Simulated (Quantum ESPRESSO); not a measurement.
# GaP: band edges, effective masses and transport, part 5 of 7

Aim: where do the bands of GaP have their extrema, how heavy are electrons and holes, and what Seebeck coefficient follows?

Quantum ESPRESSO 7.5; DFT PBEsol, scalar-relativistic, plane waves, GBRV ultrasoft pseudopotentials.

So far, gap on the ground-state mesh (eV): step 2 (a first look on a coarse mesh) 1.51; step 3 (relaxation) 1.49. The relaxed cell has a = 5.430 Å (conventional setting).

## Step 7: Locating the extrema

An extremum need not lie on a mesh point. Small steps around each candidate give slope and curvature, and a Newton step moves towards the true extremum.

bands.in

```
&CONTROL
  verbosity = 'high'
  calculation = 'bands'
  prefix      = 'x'
  outdir      = './tmp'
  pseudo_dir  = './pseudo'
/
&SYSTEM
  nbnd = 20
  ibrav       = 0
  nat         = 2
  ntyp        = 2
  ecutwfc     = 45.0
  ecutrho     = 270.0
  occupations = 'fixed'
/
&ELECTRONS
  diago_full_acc = .true.
  diago_thr_init = 1.0d-9
  conv_thr         = 1.0d-12
  mixing_beta      = 0.7
  electron_maxstep = 100
/
ATOMIC_SPECIES
 Ga     69.7230  Ga.upf
 P      30.9738  P.upf
CELL_PARAMETERS angstrom
     0.000000000    2.714873255    2.714873255
     2.714873255    0.000000000    2.714873255
     2.714873255    2.714873255    0.000000000
ATOMIC_POSITIONS crystal
 Ga     0.000000000   0.000000000   0.000000000
 P      0.250000000   0.250000000   0.250000000
K_POINTS crystal
 19
   0.000000000  0.444444444  0.444444444 1
   0.000000000  0.468500706  0.468500706 1
   0.024056261  0.444444444  0.468500706 1
   0.024056261  0.468500706  0.444444444 1
   0.017010345  0.461454790  0.478465135 1
  -0.017010345  0.461454790  0.444444444 1
   0.017010345  0.478465135  0.461454790 1
  -0.017010345  0.444444444  0.461454790 1
   0.034020691  0.461454790  0.461454790 1
   0.000000000  0.427434099  0.461454790 1
   0.000000000  0.420388183  0.420388183 1
  -0.024056261  0.444444444  0.420388183 1
  -0.024056261  0.420388183  0.444444444 1
  -0.017010345  0.427434099  0.410423754 1
   0.017010345  0.427434099  0.444444444 1
  -0.017010345  0.410423754  0.427434099 1
   0.017010345  0.444444444  0.427434099 1
  -0.034020691  0.427434099  0.427434099 1
   0.000000000  0.461454790  0.427434099 1
```

On the command line:

```console
OMP_NUM_THREADS=1 mpirun -n 4 pw.x -nk 4 -in bands.in > bands.out
```

Output:

```text
[banner, memory and clock lines left out]
Program PWSCF v.7.5

     Atomic positions and unit cell read from directory:
     ./tmp/x.save/

     Message from routine setup:
     using ibrav=0 with symmetry is DISCOURAGED, use correct ibrav instead

     G-vector sticks info

     bravais-lattice index     =            0
     lattice parameter (alat)  =       7.2554  a.u.
     unit-cell volume          =     270.0693 (a.u.)^3
     number of atoms/cell      =            2
     number of atomic types    =            2
     number of electrons       =        24.00
     number of Kohn-Sham states=           20
     kinetic-energy cutoff     =      45.0000  Ry
     charge density cutoff     =     270.0000  Ry
     Exchange-correlation= SLA  PW   PSX  PSC
                           (   1   4  10   8   0   0   0)

     celldm(1)=   7.255434  celldm(2)=   0.000000  celldm(3)=   0.000000
     celldm(4)=   0.000000  celldm(5)=   0.000000  celldm(6)=   0.000000

     crystal axes: (cart. coord. in units of alat)
               a(1) = (   0.000000   0.707107   0.707107 )
               a(2) = (   0.707107   0.000000   0.707107 )
               a(3) = (   0.707107   0.707107   0.000000 )

     reciprocal axes: (cart. coord. in units 2 pi/alat)
               b(1) = ( -0.707107  0.707107  0.707107 )
               b(2) = (  0.707107 -0.707107  0.707107 )
               b(3) = (  0.707107  0.707107 -0.707107 )

     PseudoPot. # 1 for Ga read from file:
     ./pseudo/Ga.upf
     Pseudo is Ultrasoft + core correction, Zval = 19.0
     Using radial grid of  871 points,  6 beta functions with:
                l(1) =   0
                l(2) =   0
                l(3) =   1
                l(4) =   1
                l(5) =   2
                l(6) =   2
     Q(r) pseudized with  8 coefficients,  rinner =    1.250   1.250   1.250
                                                       1.250   1.250

     PseudoPot. # 2 for P  read from file:
     ./pseudo/P.upf
     Pseudo is Ultrasoft + core correction, Zval =  5.0
     Using radial grid of  903 points,  6 beta functions with:
                l(1) =   0
                l(2) =   0
                l(3) =   1
                l(4) =   1
                l(5) =   2
                l(6) =   2
     Q(r) pseudized with  8 coefficients,  rinner =    1.300   1.300   1.300
                                                       1.300   1.300

     atomic species   valence    mass     pseudopotential
     Ga               19.00    69.72300     Ga( 1.00)
     P                 5.00    30.97380     P ( 1.00)

     24 Sym. Ops. (no inversion) found

   Cartesian axes

     site n.     atom                  positions (alat units)
         1        Ga     tau(   1) = (   0.0000000   0.0000000   0.0000000  )
         2        P      tau(   2) = (   0.3535534   0.3535534   0.3535534  )

   Crystallographic axes

     site n.     atom                  positions (cryst. coord.)
         1        Ga     tau(   1) = (  0.0000000  0.0000000  0.0000000  )
         2        P      tau(   2) = (  0.2500000  0.2500000  0.2500000  )

     number of k points=    19
                       cart. coord. in units 2pi/alat
        k(    1) = (   0.6285394   0.0000000  -0.0000000), wk =   0.1052632
        k(    2) = (   0.6625601  -0.0000000   0.0000000), wk =   0.1052632
        k(    3) = (   0.6285394   0.0340207  -0.0000000), wk =   0.1052632
        k(    4) = (   0.6285394  -0.0000000   0.0340207), wk =   0.1052632
        k(    5) = (   0.6525956   0.0240563   0.0000000), wk =   0.1052632
        k(    6) = (   0.6525956  -0.0240563   0.0000000), wk =   0.1052632
        [...]

                       cryst. coord.
        k(    1) = (  -0.0000000   0.4444444   0.4444444), wk =   0.1052632
        k(    2) = (  -0.0000000   0.4685007   0.4685007), wk =   0.1052632
        k(    3) = (   0.0240563   0.4444444   0.4685007), wk =   0.1052632
        k(    4) = (   0.0240563   0.4685007   0.4444444), wk =   0.1052632
        k(    5) = (   0.0170103   0.4614548   0.4784651), wk =   0.1052632
        k(    6) = (  -0.0170103   0.4614548   0.4444444), wk =   0.1052632
        [...]

     Dense  grid:    20179 G-vectors     FFT dimensions: (  40,  40,  40)

     Smooth grid:    11017 G-vectors     FFT dimensions: (  32,  32,  32)

     Dynamical RAM for                 wfc:       0.42 MB

     Dynamical RAM for     wfc (w. buffer):       0.42 MB

     Dynamical RAM for           str. fact:       0.62 MB

     Dynamical RAM for           local pot:       0.00 MB

     Dynamical RAM for          nlocal pot:       0.76 MB

     Dynamical RAM for                qrad:       2.64 MB

     Dynamical RAM for          rho,v,vnew:       2.39 MB

     Dynamical RAM for           G-vectors:       1.24 MB

     Dynamical RAM for          h,s,v(r/c):       0.07 MB

     Dynamical RAM for          <psi|beta>:       0.01 MB

     Dynamical RAM for                 psi:       0.84 MB

     Dynamical RAM for                hpsi:       0.84 MB

     Dynamical RAM for                spsi:       0.84 MB

     Dynamical RAM for      wfcinit/wfcrot:       0.85 MB

     Dynamical RAM for           addusdens:      14.62 MB

     The potential is recalculated from file :
     ./tmp/x.save/charge-density

     Starting wfcs are   16 randomized atomic wfcs +    4 random wfcs

     Band Structure Calculation
     Davidson diagonalization with overlap

     Computing kpt #:     1  of     5 on this pool

     Computing kpt #:     2  of     5 on this pool

     Computing kpt #:     3  of     5 on this pool

     Computing kpt #:     4  of     5 on this pool

     Computing kpt #:     5  of     5 on this pool

     ethr =  1.00E-09,  avg # of iterations = 36.1

     End of band structure calculation

          k = 0.6285 0.0000-0.0000 (  1371 PWs)   bands (ev):

   -86.0827 -86.0827 -86.0827  -6.8523  -6.6633  -6.6633  -6.6627  -6.6028
    -1.9835   1.2082   5.0917   5.0917   9.2395   9.6773  17.9059  17.9059
    18.6232  19.9469  21.2165  21.2165

          k = 0.6626-0.0000 0.0000 (  1371 PWs)   bands (ev):

   -86.0828 -86.0826 -86.0826  -6.8543  -6.6636  -6.6618  -6.6618  -6.6023
    -1.8393   1.0236   5.0558   5.0558   9.2593   9.5619  18.2212  18.2212
    18.8440  20.0490  20.8651  20.8651

          k = 0.6285 0.0340-0.0000 (  1373 PWs)   bands (ev):

   -86.0828 -86.0827 -86.0826  -6.8519  -6.6644  -6.6638  -6.6613  -6.6030
    -1.9800   1.2098   5.0625   5.0746   9.2910   9.7233  17.6695  17.8932
    18.7357  19.9614  21.1371  21.2369

          k = 0.6285-0.0000 0.0340 (  1373 PWs)   bands (ev):

   -86.0828 -86.0827 -86.0826  -6.8519  -6.6644  -6.6638  -6.6613  -6.6030
    -1.9800   1.2098   5.0625   5.0746   9.2910   9.7233  17.6695  17.8932
    18.7357  19.9614  21.1371  21.2369

     [... levels at further points cut ...]
          k = 0.6285-0.0241 0.0241 (  1373 PWs)   bands (ev):

   -86.0828 -86.0827 -86.0826  -6.8519  -6.6647  -6.6635  -6.6614  -6.6030
    -1.9800   1.2098   5.0377   5.1000   9.2871   9.7266  17.7291  17.8205
    18.7538  19.9534  21.1300  21.2468

     XML data file, pseudopotentials, collected wavefunctions
```

Elapsed: 2.5 s, on 4 MPI ranks of Arm Neoverse V1, shared host; peak memory 0.08 GiB.

## Step 8: Locating the extrema

bands.in

```
&CONTROL
  verbosity = 'high'
  calculation = 'bands'
  prefix      = 'x'
  outdir      = './tmp'
  pseudo_dir  = './pseudo'
/
&SYSTEM
  nbnd = 20
  ibrav       = 0
  nat         = 2
  ntyp        = 2
  ecutwfc     = 45.0
  ecutrho     = 270.0
  occupations = 'fixed'
/
&ELECTRONS
  diago_full_acc = .true.
  diago_thr_init = 1.0d-9
  conv_thr         = 1.0d-12
  mixing_beta      = 0.7
  electron_maxstep = 100
/
ATOMIC_SPECIES
 Ga     69.7230  Ga.upf
 P      30.9738  P.upf
CELL_PARAMETERS angstrom
     0.000000000    2.714873255    2.714873255
     2.714873255    0.000000000    2.714873255
     2.714873255    2.714873255    0.000000000
ATOMIC_POSITIONS crystal
 Ga     0.000000000   0.000000000   0.000000000
 P      0.250000000   0.250000000   0.250000000
K_POINTS crystal
 19
   0.000000000  0.430930294  0.430930294 1
   0.000000000  0.438949048  0.438949048 1
   0.008018754  0.430930294  0.438949048 1
   0.008018754  0.438949048  0.430930294 1
   0.005670115  0.436600409  0.442270524 1
  -0.005670115  0.436600409  0.430930294 1
   0.005670115  0.442270524  0.436600409 1
  -0.005670115  0.430930294  0.436600409 1
   0.011340230  0.436600409  0.436600409 1
   0.000000000  0.425260179  0.436600409 1
   0.000000000  0.422911540  0.422911540 1
  -0.008018754  0.430930294  0.422911540 1
  -0.008018754  0.422911540  0.430930294 1
  -0.005670115  0.425260179  0.419590063 1
   0.005670115  0.425260179  0.430930294 1
  -0.005670115  0.419590063  0.425260179 1
   0.005670115  0.430930294  0.425260179 1
  -0.011340230  0.425260179  0.425260179 1
   0.000000000  0.436600409  0.425260179 1
```

Output:

```text
[banner, memory and clock lines left out]
Program PWSCF v.7.5

     Atomic positions and unit cell read from directory:
     ./tmp/x.save/

     Message from routine setup:
     using ibrav=0 with symmetry is DISCOURAGED, use correct ibrav instead

     G-vector sticks info

     bravais-lattice index     =            0
     lattice parameter (alat)  =       7.2554  a.u.
     unit-cell volume          =     270.0693 (a.u.)^3
     number of atoms/cell      =            2
     number of atomic types    =            2
     number of electrons       =        24.00
[...]
18.5595  19.9171  21.3111  21.3111

          k = 0.6094 0.0113-0.0000 (  1377 PWs)   bands (ev):

[...]
18.4788  19.8732  21.4403  21.4572

          k = 0.6094-0.0000 0.0113 (  1377 PWs)   bands (ev):

[...]
18.4788  19.8732  21.4403  21.4572

     [... levels at further points cut ...]
          k = 0.6094-0.0080 0.0080 (  1377 PWs)   bands (ev):

   -86.0828 -86.0827 -86.0827  -6.8507  -6.6646  -6.6645  -6.6618  -6.6032
    -2.0871   1.3445   5.1145   5.1214   9.2415   9.7628  17.6714  17.6856
    18.4791  19.8731  21.4416  21.4559

     XML data file, pseudopotentials, collected wavefunctions
```

Elapsed: 2.4 s, on 4 MPI ranks; peak memory 0.09 GiB.

(Part 5 of 7 ends here.)

[Launcher and loader lines and one remark on files are left out of these logs.]

[Logs are printed without paths, hosts, clocks, repeated set-up lines and the standing remarks that a program may print on its own settings, such as how far it seeks lower states.]

[Hosts, paths, dates, database ids (printed as entryN), source tags and the programs' standing remarks are cut or masked in the printed files.]
